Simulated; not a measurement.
# What other settings do to the phonons of AlP (model cell, started as NiAs type), part 2 of 2

Which inputs matter for the phonons of AlP (model cell, started as NiAs type), and which break the run?

DFT PBE, scalar-relativistic, plane waves, PAW.

So far, highest frequency on the path or at a solved wavevector (cm⁻¹): step 3 (response at finite wavevector) 421.

The structure was built from a prototype and need not be the compound's stable phase.

### Step 5. Test: listed wavevectors

The change under test: listed wavevectors. Wavevectors can be solved one by one, with no interpolation.

input.yaml

```yaml
crystal:
  lattice:
    - [3.5994988713, 3.0482e-06, 0.0]
    - [-1.7997520754, 3.1172559393, 0.0]
    - [0.0, 0.0, 5.78976816]
  atoms:
    - { symbol: Al, position: [0.0, 0.0, 0.0] }
    - { symbol: Al, position: [0.0, 0.0, 0.5] }
    - { symbol: P, position: [0.3333333333, 0.6666666667, 0.25] }
    - { symbol: P, position: [0.6666666667, 0.3333333333, 0.75] }
kpoints:
  mp_grid: { grid: [12, 12, 6] }
hamiltonian:
  xc: pbe
scf:
  occupations: { method: methfessel_paxton, width: 0.15 }
output:
  eigenvalues: true
phonons:
  method: dfpt
  qpoints: [[0.5, 0, 0], [0.5, 0.5, 0], [0.25, 0, 0]]
```

Command:

```bash
> dft run input.yaml --threads 4 --pin off --max-ram 7168MiB --backend cpu --events-out ev --progress --plain --runs-dir out
```

Numbers of over 12 decimals in the logs are rounded to 6 here.

The log of the run:

```text
[...]
Crystal: 4 atoms, lattice volume = 64.964 Å³
Basis set: ecut = 420 eV, 1243 PW (Γ), exchange–correlation on 50×50×80 points (8 copies of the dense FFT grid, shifted against one another)
Bands: 12, of which v1, the nominal top of the filled ones, is band 8 counted from 1 (7 counted from 0)
Symmetry: 24 space group operations
k-points: 76 of 864
[...]
SCF iter   1: F=—  HF=-2587.892535 eV  |F-HF|=—  |Δ(HF+E_count)|=         —  Δρ=1.88e-3  dr2=1.67e-3  ethr=1.77e-3  ⟨swp⟩=6.3  Hψ=6566  notcnv=0
[...]
SCF iter   9: F=-2587.893026 eV  HF=-2587.893026 eV  |F-HF|=0.00e0  |Δ(HF+E_count)|=  1.05e-11  S|Δr|=    0.00e0  Δρ=9.85e-9  dr2=9.08e-14  ethr=1.00e-12  ⟨swp⟩=6.8  Hψ=5284  notcnv=0
SCF 1 converged in 9 iterations: F = -2587.893026 eV  dr2 = 9.08e-14
[...]
SCF converged after 9 iterations
[...]
Free energy (F): -2587.893026 eV
[...]
Internal energy: -2587.893713 eV  (E = F + TS)
E sigma→0 (E₀):  -2587.893198 eV
Entropy (-TS):   0.000687 eV (0.172 meV/atom)
Fermi energy:    8.079169 eV
[...]
--- Band table (eV; the first three rows and the last of 76) ---
  k-point 0: bands = [... 4 lower, 7.6405, 7.8916, 7.8916, 8.6436, 10.7950, 11.1099, 13.2504, 13.2994]
  k-point 1: bands = [... 4 lower, 7.6756, 7.7461, 7.8969, 7.8969, 10.9466, 11.1298, 12.9151, 12.9151]
  k-point 2: bands = [... 4 lower, 7.7618, 7.7618, 7.8944, 7.8944, 11.0928, 11.1666, 12.4537, 12.4537]
  k-point 75: bands = [... 4 lower, 2.8656, 2.8656, 7.6172, 7.6172, 10.6162, 10.6162, 11.1140, 11.1140]
[...]
ASR residual: 6.972e-5 → 0.000e0 eV/Å²; symmetrization residual: 3.388e-7 eV/Å²
  ASR residual per site (eV/Å²): 6.97e-5 6.97e-5 2.30e-6 2.30e-6
[...]
--- Phonons (arbitrary-q DFPT): 3 explicit q-points ---
  q = [0.5, 0, 0] (4 solved perturbations in 1146 linear systems a pass and spin channel, the states on 436 of 864 k-point pairs; hermiticity 5.10e-7, symmetrization 1.74e-10): 108.51 116.82 185.28 214.15 214.22 218.98 220.34 304.02 304.40 326.46 341.88 400.49
[...]
```

It took 38 s on 4 threads of AMD EPYC 9R45, shared host; peak memory 1.8 GiB; 2.4 min of CPU time.

Frequencies (cm⁻¹) solved at each listed wavevector; negative means imaginary. Points related by symmetry give equal rows. Frequencies by wavevector, by row:

```tsv
q in reciprocal lattice units	mode 1	mode 2	mode 3	mode 4	mode 10	mode 11	mode 12
0.5 0 0	108.5	116.8	185.3	214.2	326.5	341.9	400.5
0.5 0.5 0	108.5	116.8	185.3	214.2	326.5	341.9	400.5
0.25 0 0	84.6	88	166.1	186.1	321.4	363.8	371.5
```

Patterns of degenerate modes are one choice out of their space. The modes at Γ (shares of kinetic energy by element, %):

```tsv
mode	frequency (cm⁻¹)	symmetry	Al %	P %
1	0.0	acoustic	47	53
2	0.0	acoustic	47	53
3	0.0	acoustic	47	53
4	177.6	E2u	100	0
5	177.6	E2u	100	0
6	220.1	A2u	53	47
7	257.1	E2g	0	100
8	257.1	E2g	0	100
9	308.9	B1g	0	100
10	310.8	E1u	53	47
11	310.8	E1u	53	47
12	421.1	B2u	100	0
```

Solved one by one, the lowest modes are 108.5 cm⁻¹ at q = (0.5, 0, 0), 108.5 cm⁻¹ at q = (0.5, 0.5, 0) and 84.6 cm⁻¹ at q = (0.25, 0, 0).

### Step 6. Test: shifted k mesh

The change under test: shifted k mesh. A shifted mesh samples other points and can lower the symmetry. Against the base run the input also has a 2×2×2 q mesh.

input.yaml, the sections that differ from step 5:

```yaml
kpoints:
  mp_grid: { grid: [12, 12, 6], shift: [0.5, 0.5, 0.5] }
phonons:
  method: dfpt
  qmesh: [2, 2, 2]
  temperatures: { t_max: 1000, t_step: 50 }
  qpath:
    path:
      - [[0.0, 0.0, 0.0], [0.5, 0.0, 0.0], [0.33333333, 0.33333333, 0.0], [0.0, 0.0, 0.0], [0.0, 0.0, 0.5], [0.5, 0.0, 0.5], [0.33333333, 0.33333333, 0.5], [0.0, 0.0, 0.5]]
      - [[0.5, 0.0, 0.5], [0.5, 0.0, 0.0]]
      - [[0.33333333, 0.33333333, 0.5], [0.33333333, 0.33333333, 0.0]]
    npoints: 10
# crystal, hamiltonian, scf, output: as in step 5
```

The log of the run:

```text
Warning: crystal.symmetry: narrowed to the stabiliser of the k-point mesh — unitary ops 24 → 8; excluded 16 operations that carry a point of the 12×12×6 mesh (shift [0.5, 0.5, 0.5]) off the mesh (the run samples exactly the mesh kpoints.mp_grid names, as under crystal.symmetry.detect: false, and its converged state has the mesh's symmetry, not the crystal's; ε∞, the Born charges and the force constants of a linear response (`dielectric:` by the response, `phonons.method: dfpt`) are averaged over those of the crystal's operations that the state keeps within a tolerance, where `mesh_tensors`, `unaveraged_element` or `gamma_mean_max_change_ev_ang2` stands beside them; [rest of the remark cut]
[...]
Crystal: 4 atoms, lattice volume = 64.964 Å³
Basis set: ecut = 420 eV, 1243 PW (Γ), exchange–correlation on 50×50×80 points (8 copies of the dense FFT grid, shifted against one another)
Bands: 12, of which v1, the nominal top of the filled ones, is band 8 counted from 1 (7 counted from 0)
Symmetry: 8 space group operations
k-points: 126 of 864
[...]
SCF iter   1: F=—  HF=-2587.890953 eV  |F-HF|=—  |Δ(HF+E_count)|=         —  Δρ=2.44e-3  dr2=2.86e-3  ethr=1.77e-3  ⟨swp⟩=6.3  Hψ=10969  notcnv=0
[...]
SCF iter   9: F=-2587.891085 eV  HF=-2587.891085 eV  |F-HF|=3.64e-12  |Δ(HF+E_count)|=  6.82e-11  S|Δr|=    0.00e0  Δρ=5.84e-8  dr2=3.45e-12  ethr=1.00e-12  ⟨swp⟩=5.4  Hψ=9956  notcnv=0
SCF 1 converged in 9 iterations: F = -2587.891085 eV  dr2 = 3.45e-12
[...]
Symmetry: 24 space group operations
k-points: 76 of 864
[...]
SCF iter   6: F=-2587.893026 eV  HF=-2587.893026 eV  |F-HF|=0.00e0  |Δ(HF+E_count)|=  3.41e-11  S|Δr|=    0.00e0  Δρ=8.51e-8  dr2=2.76e-12  ethr=1.00e-12  ⟨swp⟩=4.1  Hψ=3627  notcnv=0
SCF 2 converged in 6 iterations: F = -2587.893026 eV  dr2 = 2.76e-12
[...]
SCF converged after 9 iterations
[...]
Free energy (F): -2587.891085 eV
[...]
Internal energy: -2587.891645 eV  (E = F + TS)
E sigma→0 (E₀):  -2587.891225 eV
Entropy (-TS):   0.000560 eV (0.140 meV/atom)
Fermi energy:    8.125599 eV
Step filling:    the computed levels leave a gap of 0.0144 eV = 0.1 smearing widths at the electron count; against every level under it full and every level over it empty, smearing changes F+E_penalty+E_count by +0.065 meV and its σ→0 estimate by -0.075 meV
[...]
--- Band table (eV; the first three rows and the last of 126) ---
  k-point 0: bands = [... 4 lower, 7.0265, 7.8293, 7.9891, 8.3806, 11.3496, 11.5689, 12.8666, 12.9489]
  k-point 1: bands = [... 4 lower, 7.1035, 7.2573, 7.8513, 7.9054, 11.3981, 11.5751, 12.3645, 12.5408]
  k-point 2: bands = [... 4 lower, 7.2690, 7.3154, 7.7229, 7.7626, 11.4394, 11.5319, 12.1733, 12.2942]
  k-point 125: bands = [... 4 lower, 5.6326, 5.9826, 6.4517, 6.5075, 8.9201, 10.2077, 10.6881, 11.6523]
[...]
ASR residual: 6.359e-5 → 0.000e0 eV/Å²; symmetrization residual: 1.816e-6 eV/Å²
  The mean over the crystal's operations that its state keeps, some of which do not keep the k mesh, moved the zone centre's force constants by up to 5.851e-2 eV/Å²
  ASR residual per site (eV/Å²): 6.36e-5 6.36e-5 3.79e-5 3.79e-5
[...]
--- Phonons (arbitrary-q DFPT): 6 irreducible q on the 2×2×2 mesh ---
[...]
interpolated dispersion: 93 rows × 12 modes
[...]
```

It took 53 s on 4 threads; peak memory 1.1 GiB.

This step gave:

| Item | Value |
| --- | --- |
| sum-rule residual before enforcement | 6.36e-5 eV/Å² |
| highest frequency on the path or at a solved wavevector | 433.2 cm⁻¹ |
| mean frequency | 243.1 cm⁻¹ |
| Debye temperature (second moment) | 478 K |
| logarithmic mean frequency | 225.5 cm⁻¹ |
| highest optical mode at the zone centre (no LO-TO term) | 433.2 cm⁻¹ |
| lowest optical zone-centre mode | 173.8 cm⁻¹ |
| lowest mode on the q mesh (acoustic modes at Γ apart) | 103.0 cm⁻¹ |
| zero-point energy per atom | 45.22 meV |
| heat capacity at 300 K | 22.08 J/(mol atoms K) |
| vibrational entropy at 300 K | 24.50 J/(mol atoms K) |

Frequencies (cm⁻¹) solved at each irreducible wavevector; negative means imaginary. Frequencies by wavevector, by row:

```tsv
q in reciprocal lattice units	star	mode 1	mode 2	mode 3	mode 4	mode 10	mode 11	mode 12
0 0 0	1	0	0	0	173.8	317	317	433.2
0 0 -0.5	1	103	103	103	103	315.6	371.6	371.6
0 -0.5 0	2	106.6	115.2	184	198.7	329	338.6	405.8
0 -0.5 -0.5	2	157.3	157.3	179.3	179.3	296.3	354.5	354.5
-0.5 -0.5 0	1	106.6	115.2	184	198.7	329	338.6	405.8
-0.5 -0.5 -0.5	1	157.3	157.3	179.3	179.3	296.3	354.5	354.5
```

Patterns of degenerate modes are one choice out of their space. Modes at Γ, with each element's share of the kinetic energy:

```tsv
mode	frequency (cm⁻¹)	symmetry	Al %	P %
1	0.0	acoustic	47	53
2	0.0	acoustic	47	53
3	0.0	acoustic	47	53
4	173.8	E2u	100	0
5	173.8	E2u	100	0
6	214.7	A2u	53	47
7	261.5	E2g	0	100
8	261.5	E2g	0	100
9	307.1	B1g	0	100
10	317.0	E1u	53	47
11	317.0	E1u	53	47
12	433.2	B2u	100	0
```

With shifted k mesh the modes at Γ move by up to 12.0 cm⁻¹.

### Step 7. Results

```
highest optical mode at the zone centre (no LO-TO term), base               : 421 cm⁻¹
lowest optical zone-centre mode, base                                       : 178 cm⁻¹
highest optical mode at the zone centre (no LO-TO term), listed wavevectors : 421 cm⁻¹
lowest optical zone-centre mode, listed wavevectors                         : 178 cm⁻¹
highest optical mode at the zone centre (no LO-TO term), shifted k mesh     : 433 cm⁻¹
lowest optical zone-centre mode, shifted k mesh                             : 174 cm⁻¹
```

What this shows: Of the tests that ran, the largest move (73.0 cm⁻¹) comes with Fermi-Dirac smearing 1 eV. With Fermi-Dirac smearing 1 eV the modes at Γ move by up to 73.0 cm⁻¹, and the result is not to be trusted. Solved one by one, the lowest modes are 108.5 cm⁻¹ at q = (0.5, 0, 0), 108.5 cm⁻¹ at q = (0.5, 0.5, 0) and 84.6 cm⁻¹ at q = (0.25, 0, 0). With shifted k mesh the modes at Γ move by up to 12.0 cm⁻¹. With no gap, or one that is small against the smearing, the frequencies hang on the k mesh and the smearing, most of all near Kohn anomalies. The starting cell was built on a prototype and not taken from a measurement, so the phase need not exist. These are harmonic frequencies at zero temperature: anharmonic shifts, linewidths and thermal expansion are left out.

[Logs are printed without paths, hosts, clocks, repeated set-up lines and the standing remarks that a program may print on its own settings, such as how far it seeks lower states.]

[Hosts, paths, dates, database ids (printed as entryN), source tags and the programs' standing remarks are cut or masked in the printed files.]
